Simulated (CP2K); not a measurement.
# NEXAFS of borylethylene from linear-response TDDFT

Aim: the absorption lines of gas-phase borylethylene (C K and B K edges), atom by atom, and how they depend on functional, basis and the core-level correction.

Calculated with CP2K 2026.2; linear-response TDDFT with core-valence separation, all-electron GAPW.

## (1) The structure

Bond lengths: B1–C2 1.567 Å, C2–C3 1.335 Å, B1–H4 1.181 Å, B1–H5 1.182 Å, C2–H6 1.085 Å, C3–H7 1.087 Å, C3–H8 1.085 Å. Angles: B1–C2–C3 121.5°, B1–C2–H6 118.8°, C3–C2–H6 119.7°, C2–B1–H4 119.8°, C2–B1–H5 120.7°, H4–B1–H5 119.5°, C2–C3–H7 121.4°, C2–C3–H8 119.9°, H7–C3–H8 118.7°.

## (2) Geometry

The start structure is a rough guess, built from the bonding pattern.

run.inp

```
&GLOBAL
  PROJECT mol
  RUN_TYPE GEO_OPT
  PRINT_LEVEL LOW
  PREFERRED_DIAG_LIBRARY SCALAPACK
&END GLOBAL
&MOTION
  &GEO_OPT
    OPTIMIZER BFGS
    MAX_ITER 60
    MAX_FORCE 6.0E-4
    MAX_DR 6.0E-3
    RMS_DR 3.0E-3
  &END GEO_OPT
&END MOTION
&FORCE_EVAL
  &DFT
    BASIS_SET_FILE_NAME BASIS_MOLOPT_UZH
    POTENTIAL_FILE_NAME POTENTIAL_UZH
    CHARGE 0
    &MGRID
      CUTOFF 320
      REL_CUTOFF 40
    &END MGRID
    &SCF
      EPS_SCF 1.0E-6
      MAX_SCF 60
    &END SCF
    &XC
      &XC_FUNCTIONAL PBE
      &END XC_FUNCTIONAL
    &END XC
  &END DFT
  &SUBSYS
    &CELL
      ABC 12 12 12
      PERIODIC XYZ
    &END CELL
    &TOPOLOGY
      &CENTER_COORDINATES
      &END CENTER_COORDINATES
    &END TOPOLOGY
    &COORD
      B     1.297800    0.042800    0.094500
      C    -0.168200   -0.508900    0.070500
      C    -1.212300    0.294400   -0.143200
      H     2.199900   -0.695200    0.286300
      H     1.512400    1.192400   -0.077600
      H    -0.330700   -1.569700    0.232100
      H    -1.082100    1.360400   -0.308200
      H    -2.216800   -0.116200   -0.154300
    &END COORD
    &KIND B
      BASIS_SET TZV2P-MOLOPT-PBE-GTH-q3
      POTENTIAL GTH-PBE-q3
    &END KIND
    &KIND C
      BASIS_SET TZV2P-MOLOPT-PBE-GTH-q4
      POTENTIAL GTH-PBE-q4
    &END KIND
    &KIND H
      BASIS_SET TZV2P-MOLOPT-PBE-GTH-q1
      POTENTIAL GTH-PBE-q1
    &END KIND
  &END SUBSYS
&END FORCE_EVAL
```

Launch:

```console
OMP_NUM_THREADS=2 cp2k.psmp -i run.inp -o run.out
```

Numbers of over 12 decimals in the logs are rounded to 6 here.

Log:

```text
 [... set-up and first SCF ...]
    14 DIIS/Diag.  0.95E-06    1.6     0.00000070       -17.1126665596 -3.51E-12
  *** SCF run converged in    14 steps ***
  Electronic density on regular grids:        -16.0000000000       -0.0000000000
  Core density on regular grids:               15.9999999984       -0.0000000016
  Total charge density on r-space grids:       -0.0000000017
  Total charge density g-space grids:          -0.0000000017
  Overlap energy of the core charge distribution:               6.30921e-06
[...]
Total charge density on r-space grids:       -0.0000000017
  Total charge density g-space grids:          -0.0000000017
  Overlap energy of the core charge distribution:               4.62098e-06
  Self energy of the core charge distribution:                -39.749352
  Core Hamiltonian energy:                                     12.714506
  Hartree energy:                                              16.172435
  Exchange-correlation energy:                                 -6.251835
  Total energy:                                               -17.114240
 ENERGY| Total FORCE_EVAL ( QS ) energy [hartree]            -17.114240
```

Wall time 2.6 min (2 threads of AMD EPYC 7B13 (Zen 3), shared host); peak memory 0.98 GiB; 4.3 min of CPU time.

The optimisation converged. Bond lengths (Å): B1–C2 1.536, C2–C3 1.352, B–H 1.199 to 1.200, C–H 1.093 to 1.095.

## (3) C K edge, PBEh(45%), aug-cc-pVDZ

One atom of each bonding pattern is excited: C2 (bonded to B, C and H) and C3 (bonded to C and 2 H).

run.inp

```
&GLOBAL
  PROJECT mol
  RUN_TYPE ENERGY
  PRINT_LEVEL LOW
  PREFERRED_DIAG_LIBRARY SCALAPACK
&END GLOBAL
&FORCE_EVAL
  &DFT
    BASIS_SET_FILE_NAME EMSL_BASIS_SETS
    POTENTIAL_FILE_NAME POTENTIAL
    AUTO_BASIS RI_XAS MEDIUM
    CHARGE 0
    &MGRID
      CUTOFF 300
      REL_CUTOFF 50
      NGRIDS 5
    &END MGRID
    &QS
      METHOD GAPW
    &END QS
    &POISSON
      PERIODIC NONE
      PSOLVER WAVELET
    &END POISSON
    &SCF
      SCF_GUESS ATOMIC
      EPS_SCF 1.0E-07
      MAX_SCF 60
    &END SCF
    &XC
      &XC_FUNCTIONAL
        &HYB_GGA_XC_PBEH
          _BETA 0.45
        &END HYB_GGA_XC_PBEH
      &END XC_FUNCTIONAL
      &HF
        FRACTION 0.45
        &MEMORY
          MAX_MEMORY 4800
        &END MEMORY
      &END HF
    &END XC
    &XAS_TDP
      &DONOR_STATES
        DEFINE_EXCITED BY_INDEX
        ATOM_LIST 2 3
        STATE_TYPES 1s 1s
        N_SEARCH 3
        LOCALIZE
      &END DONOR_STATES
      TAMM_DANCOFF T
      N_EXCITED 30
      GRID C 150 200
      &KERNEL
        RI_REGION 3
        &XC_FUNCTIONAL
          &HYB_GGA_XC_PBEH
            _BETA 0.45
          &END HYB_GGA_XC_PBEH
        &END XC_FUNCTIONAL
        &EXACT_EXCHANGE
          FRACTION 0.45
        &END EXACT_EXCHANGE
      &END KERNEL
    &END XAS_TDP
    &LOCALIZE
    &END LOCALIZE
  &END DFT
  &SUBSYS
    &CELL
      ABC 13 13 13
      PERIODIC NONE
    &END CELL
    &TOPOLOGY
      &CENTER_COORDINATES
      &END CENTER_COORDINATES
    &END TOPOLOGY
    &COORD
      B     1.289571    0.026267    0.096199
      C    -0.143882   -0.526016    0.075362
      C    -1.201720    0.287226   -0.141085
      H     2.237595   -0.682312    0.286942
      H     1.458192    1.201068   -0.083553
      H    -0.350715   -1.589864    0.233522
      H    -1.055525    1.357617   -0.305216
      H    -2.233517   -0.073988   -0.162170
    &END COORD
    &KIND B
      BASIS_SET aug-cc-pVDZ
      POTENTIAL ALL
    &END KIND
    &KIND C
      BASIS_SET aug-cc-pVDZ
      POTENTIAL ALL
    &END KIND
    &KIND H
      BASIS_SET aug-cc-pVDZ
      POTENTIAL ALL
    &END KIND
  &END SUBSYS
&END FORCE_EVAL
```

Log:

```text
[banner, memory and clock lines left out]
 [... set-up lines ...]
 [... banner ...]
 TOTAL NUMBERS AND MAXIMUM NUMBERS
  Total number of            - Atomic kinds:                                   3
                             - Atoms:                                          8
                             - Shell sets:                                    49
                             - Shells:                                        52
                             - Primitive Cartesian functions:                 86
                             - Cartesian basis functions:                    120
                             - Spherical basis functions:                    114
  Maximum angular momentum of the orbital basis functions:                     2
 SCF PARAMETERS         Density guess:                                    ATOMIC
                        max_scf:                                              60
                        max_scf_history:                                       0
                        max_diis:                                              4
                        eps_scf:                                        1.00E-07
                        eps_scf_history:                                0.00E+00
                        eps_diis:                                       1.00E-01
                        eps_eigval:                                     1.00E-05
                        level_shift [a.u.]:                             0.000000
                        Mixing method:                           DIRECT_P_MIXING
                        No outer SCF
 Extrapolation method: initial_guess
 Number of electrons:                                                         22
 Number of occupied orbitals:                                                 11
 Number of molecular orbitals:                                                11
 Number of orbital functions:                                                114
 Number of independent orbital functions:                                    114
 SCF WAVEFUNCTION OPTIMIZATION
  Step     Update method      Time    Convergence         Total energy    Change
     1 P_Mix/Diag. 0.40E+00    7.1     0.60136139      -104.3585845917 -1.04E+02
     2 P_Mix/Diag. 0.40E+00    3.2     0.31777843      -104.0744448499  2.84E-01
     3 P_Mix/Diag. 0.40E+00    3.1     0.17836032      -103.9681559386  1.06E-01
     4 P_Mix/Diag. 0.40E+00    3.1     0.10318705      -103.9292708781  3.89E-02
     5 P_Mix/Diag. 0.40E+00    3.1     0.10007351      -103.9152583835  1.40E-02
     6 P_Mix/Diag. 0.40E+00    3.1     0.08373141      -103.9103295389  4.93E-03
     7 DIIS/Diag.  0.23E-02    3.1     0.09251028      -103.9086745076  1.66E-03
     8 DIIS/Diag.  0.20E-03    2.9     0.00040671      -103.9081686731  5.06E-04
     9 DIIS/Diag.  0.82E-04    2.9     0.00020265      -103.9081687817 -1.09E-07
    10 DIIS/Diag.  0.51E-04    3.0     0.00010688      -103.9081687865 -4.81E-09
    11 DIIS/Diag.  0.10E-04    2.9     0.00003192      -103.9081687895 -3.00E-09
    12 DIIS/Diag.  0.47E-05    3.0     0.00000440      -103.9081687897 -1.78E-10
    13 DIIS/Diag.  0.32E-05    3.0     0.00000166      -103.9081687897 -1.60E-11
    14 DIIS/Diag.  0.78E-06    3.0     0.00000042      -103.9081687897 -4.02E-12
    15 DIIS/Diag.  0.16E-06    3.0     0.00000016      -103.9081687897 -4.83E-13
    16 DIIS/Diag.  0.49E-07    3.0     0.00000003      -103.9081687897  0.00E+00
  *** SCF run converged in    16 steps ***
  Electronic density on regular grids:        -16.3984117368        5.6015882632
  Core density on regular grids:               22.0000000000       -0.0000000000
  Hard and soft densities (Lebedev):         -106.8891105886     -101.2875218879
  Total Rho_soft + Rho1_hard - Rho1_soft      -22.0000004375
  Total charge density (r-space):              -0.0000004375
  Total Rho_soft + Rho0_soft (g-space):        -0.0000004870
  Overlap energy of the core charge distribution:               1.6674e-05
  Self energy of the core charge distribution:                -81.530201
  Core Hamiltonian energy:                                    -18.814709
  Hartree energy:                                              34.406882
  Exchange-correlation energy:                                 -3.824495
  Hartree-Fock Exchange energy:                                -7.189515
  GAPW| Exc from hard and soft atomic rho1:                    -5.576582
  GAPW| local Eh = 1 center integrals:                        -21.379567
  Total energy:                                              -103.908169
  !===========================================================================!
  !                              XAS TDP                                      !
  !    Starting TDDFPT driven X-rays absorption spectroscopy calculations     !
  !===========================================================================!
  # Create and initialize the XAS_TDP environment
 LOCALIZE| The spread relative to a set of orbitals is computed
 LOCALIZE| Orbitals to be localized: Those with index between          1 and        3
 LOCALIZE| Spread defined by the Berry phase operator
 LOCALIZE| Optimal unitary transformation generated by Jacobi algorithm
  XAS_TDP| Reference calculation: Restricted Closed-Shell Kohn-Sham
  XAS_TDP| Tamm-Dancoff Approximation (TDA): On
  XAS_TDP| Transition Dipole Representation: VELOCITY
  XAS_TDP| EPS_PGF_XAS: 1.0E-05 (= EPS_PGF_ORB)
  XAS_TDP| EPS_FILTER: 1.0E-10
  XAS_TDP| Radial Grid(s) Info: Kind,  na,  nr
                                   C, 150, 200
  XAS_TDP| RI Region's Radius:  3.00 Ang
  XAS_TDP| XC Kernel Functional(s) used for the kernel:
 [... set-up lines ...]
  XAS_TDP| Exact Exchange Kernel: Yes
  EXACT_EXCHANGE| Scale: 0.450
  EXACT_EXCHANGE| Potential : Coulomb
  EXACT_EXCHANGE| EPS_SCREENING: 1.0E-08
  XAS_TDP| Overlap matrix occupation:  1.00
  # Localizing core orbitals for better identification
    Spread Functional     sum_in -w_i ln(|z_in|^2)    sum_in w_i(1-|z_in|^2)
                          sum_in w_i(1-|z_in|^2)/n
    Initial Spread (Berry) :                 0.3448103340        0.3443631626
                                             0.1147877209
    Localization by iterative Jacobi rotation
    Localization  for spin   1 converged in      1 iterations
    Spread Functional     sum_in -w_i ln(|z_in|^2)    sum_in w_i(1-|z_in|^2)
                          sum_in w_i(1-|z_in|^2)/n
    Total Spread (Berry) :                   0.3425499434        0.3421076611
                                             0.1140358870
  # Diagonalize localized MOs wrt the KS matrix in the subspace of each excited
    atom for better donor state identification.
  # Assign the relevant subset of the    3  lowest energy MOs to excited atoms
                    Associated    Associated        Distance to   MO spread (Ang^2)
  Spin  MO index    atom index     atom kind    MO center (Ang)   -w_i ln(|z_ij|^2)
     1         1             3             C          1.783E-05           2.756E-02
     1         2             2             C          6.398E-05           2.757E-02
  # Integrating the xc kernel on the atomic grids ...
      Excited atom, natoms in RI_REGION:
                 2                    8
                 3                    7
  # Computing the RI 3-center Coulomb integrals ...
  # Computing the RI 3-center Exchange integrals for batch    1(/   1) of 2 atoms of kind: C
  # Start of calculations for donor state of type 1s for atom   2 of kind C
    The following localized MO(s) have been associated with the donor state(s)
    based on the overlap with the components of a minimal STO basis:
                                             Spin   MO index     overlap(sum)
                                                1          2          0.98923
    The next best overlap for spin 1 is 0.00000 for MO with index    1
    Mulliken population analysis retricted to the associated MO(s) yields:
                                                  Spin  MO index     charge
                                                     1         2      0.989
    Calculations done:
    First singlet XAS excitation energy (eV):                279.891392
  # Start of calculations for donor state of type 1s for atom   3 of kind C
    The following localized MO(s) have been associated with the donor state(s)
    based on the overlap with the components of a minimal STO basis:
                                             Spin   MO index     overlap(sum)
                                                1          1          0.98937
    The next best overlap for spin 1 is 0.00000 for MO with index    1
    Mulliken population analysis retricted to the associated MO(s) yields:
                                                  Spin  MO index     charge
                                                     1         1      0.989
    Calculations done:
    First singlet XAS excitation energy (eV):                279.951682
  !===========================================================================!
  !     End of TDDFPT driven X-rays absorption spectroscopy calculations      !
  !===========================================================================!
 ENERGY| Total FORCE_EVAL ( QS ) energy [hartree]           -103.908169
```

Elapsed: 62 s, on 2 threads; peak memory 1.3 GiB; 99 s of CPU time.

114 basis functions. The leading line of an atom is its first one with 35 % of the strongest within 2.5 eV of its lowest line over the strength cut. The first lines with a strength over 0.0015, states within 0.01 eV together:

```csv
atom,energy (eV),states,"strength, one atom"
"C2 (bonded to B, C and H)",279.89,1,0.0264
,282.60,1,0.0313
,283.85,1,0.0101
,284.66,1,0.0017
,285.77,1,0.0025
,285.89,1,0.0032
,286.48,1,0.0060
C3 (bonded to C and 2 H),279.95,1,0.0549
,284.71,1,0.0076
,285.25,1,0.0181
,286.00,1,0.0029
,286.45,1,0.0088
,286.61,1,0.0016
,287.05,1,0.0034
```

On this uncorrected scale the thresholds (GW2X ionisation energy less its shift, from the run below) lie at C2 285.7 and C3 286.7 eV; lines above them are discretised continuum.

Broadened with Gaussians of full width 0.5 eV, alike atoms added (oscillator strength per eV; rows of zeros left out):

```csv
E (eV),sum,C2,C3
279.25,0.001,0.001,0.000
279.50,0.020,0.009,0.011
279.75,0.105,0.040,0.065
280.00,0.143,0.043,0.100
280.25,0.051,0.012,0.039
280.50,0.005,0.001,0.004
282.00,0.001,0.001,0.000
282.25,0.015,0.015,0.000
282.50,0.052,0.052,0.000
282.75,0.046,0.046,0.000
283.00,0.010,0.010,0.000
283.25,0.001,0.001,0.000
283.50,0.005,0.005,0.000
283.75,0.017,0.017,0.000
284.00,0.015,0.015,0.000
284.25,0.005,0.004,0.001
284.50,0.012,0.003,0.009
284.75,0.019,0.003,0.016
285.00,0.025,0.001,0.023
285.25,0.037,0.001,0.036
285.50,0.023,0.005,0.018
285.75,0.015,0.010,0.005
286.00,0.017,0.009,0.007
286.25,0.026,0.011,0.014
286.50,0.041,0.021,0.020
286.75,0.031,0.018,0.013
287.00,0.021,0.010,0.011
287.25,0.024,0.006,0.018
287.50,0.038,0.005,0.033
287.75,0.031,0.007,0.024
288.00,0.020,0.011,0.009
288.25,0.022,0.016,0.006
288.50,0.025,0.017,0.008
288.75,0.023,0.015,0.008
289.00,0.016,0.013,0.002
289.25,0.007,0.005,0.002
289.50,0.007,0.003,0.004
289.75,0.008,0.004,0.004
290.00,0.008,0.003,0.005
290.25,0.013,0.004,0.009
290.50,0.012,0.004,0.008
290.75,0.006,0.004,0.002
291.00,0.010,0.009,0.001
291.25,0.032,0.024,0.008
291.50,0.039,0.018,0.021
291.75,0.021,0.005,0.016
292.00,0.025,0.018,0.008
292.25,0.044,0.040,0.005
```

## (4) GW2X correction, C K edge

Changed: GW2X switched on. The orbitals of the earlier run with this functional and basis are copied in, so most of the SCF is skipped.

Edit run.inp of step 3 so:

```diff
@@ -25,3 +25,3 @@
     &SCF
-      SCF_GUESS ATOMIC
+      SCF_GUESS RESTART
       EPS_SCF 1.0E-07
@@ -64,2 +64,4 @@
       &END KERNEL
+      &GW2X
+      &END GW2X
     &END XAS_TDP
```

Log:

```text
 [... SCF ...]
 Total energy:                                              -103.908169
 [...]
  # Start of calculations for donor state of type 1s for atom   2 of kind C
    The following localized MO(s) have been associated with the donor state(s)
    based on the overlap with the components of a minimal STO basis:
                                             Spin   MO index     overlap(sum)
                                                1          2          0.98923
    The next best overlap for spin 1 is 0.00000 for MO with index    1
    Mulliken population analysis retricted to the associated MO(s) yields:
                                                  Spin  MO index     charge
                                                     1         2      0.989
    - GW2X correction for donor MO with spin  1 and MO index    2:
                             iteration                convergence (eV)
                                     1                       11.140124
                                     2                        1.822613
                                     3                        0.020363
                                     4                        0.000002
      Final GW2X shift for this donor MO (eV):   6.125196
    Calculations done:
    First singlet XAS excitation energy (eV):                286.016586
    Ionization potentials for XPS (GW2X):                    291.816480
  # Start of calculations for donor state of type 1s for atom   3 of kind C
    The following localized MO(s) have been associated with the donor state(s)
    based on the overlap with the components of a minimal STO basis:
                                             Spin   MO index     overlap(sum)
                                                1          1          0.98937
    The next best overlap for spin 1 is 0.00000 for MO with index    1
    Mulliken population analysis retricted to the associated MO(s) yields:
                                                  Spin  MO index     charge
                                                     1         1      0.989
    - GW2X correction for donor MO with spin  1 and MO index    1:
                             iteration                convergence (eV)
                                     1                       10.808628
                                     2                        2.130443
                                     3                        0.031237
                                     4                        0.000006
      Final GW2X shift for this donor MO (eV):   6.137383
    Calculations done:
    First singlet XAS excitation energy (eV):                286.089065
    Ionization potentials for XPS (GW2X):                    292.844187
  !===========================================================================!
  !     End of TDDFPT driven X-rays absorption spectroscopy calculations      !
  !===========================================================================!
 ENERGY| Total FORCE_EVAL ( QS ) energy [hartree]           -103.294277
```

Run time: 19 s. Hardware: 2 threads; peak memory 1.3 GiB; 30 s of CPU time.

The closing ENERGY line (-103.294 Ha) differs from the SCF total energy (-103.908 Ha); it is printed after the GW2X step and isn't used here.

Against PBEh(45%) in aug-cc-pVDZ, the leading lines move by +6.13 eV (C2, to 286.02) and +6.14 eV (C3, to 286.09).

```csv
atom,GW2X shift (eV),core ionisation energy (eV),leading line (eV),term value (eV)
C2,6.13,291.82,286.02,5.80
C3,6.14,292.84,286.09,6.75
```

(Continued in part 2 of 2.)

[Banner, clock and machine lines of the logs are left out without a mark of their own.]

[Logs are printed without paths, hosts, clocks, repeated set-up lines and the standing remarks that a program may print on its own settings, such as how far it seeks lower states.]

[Hosts, paths, dates, database ids (printed as entryN), source tags and the programs' standing remarks are cut or masked in the printed files.]
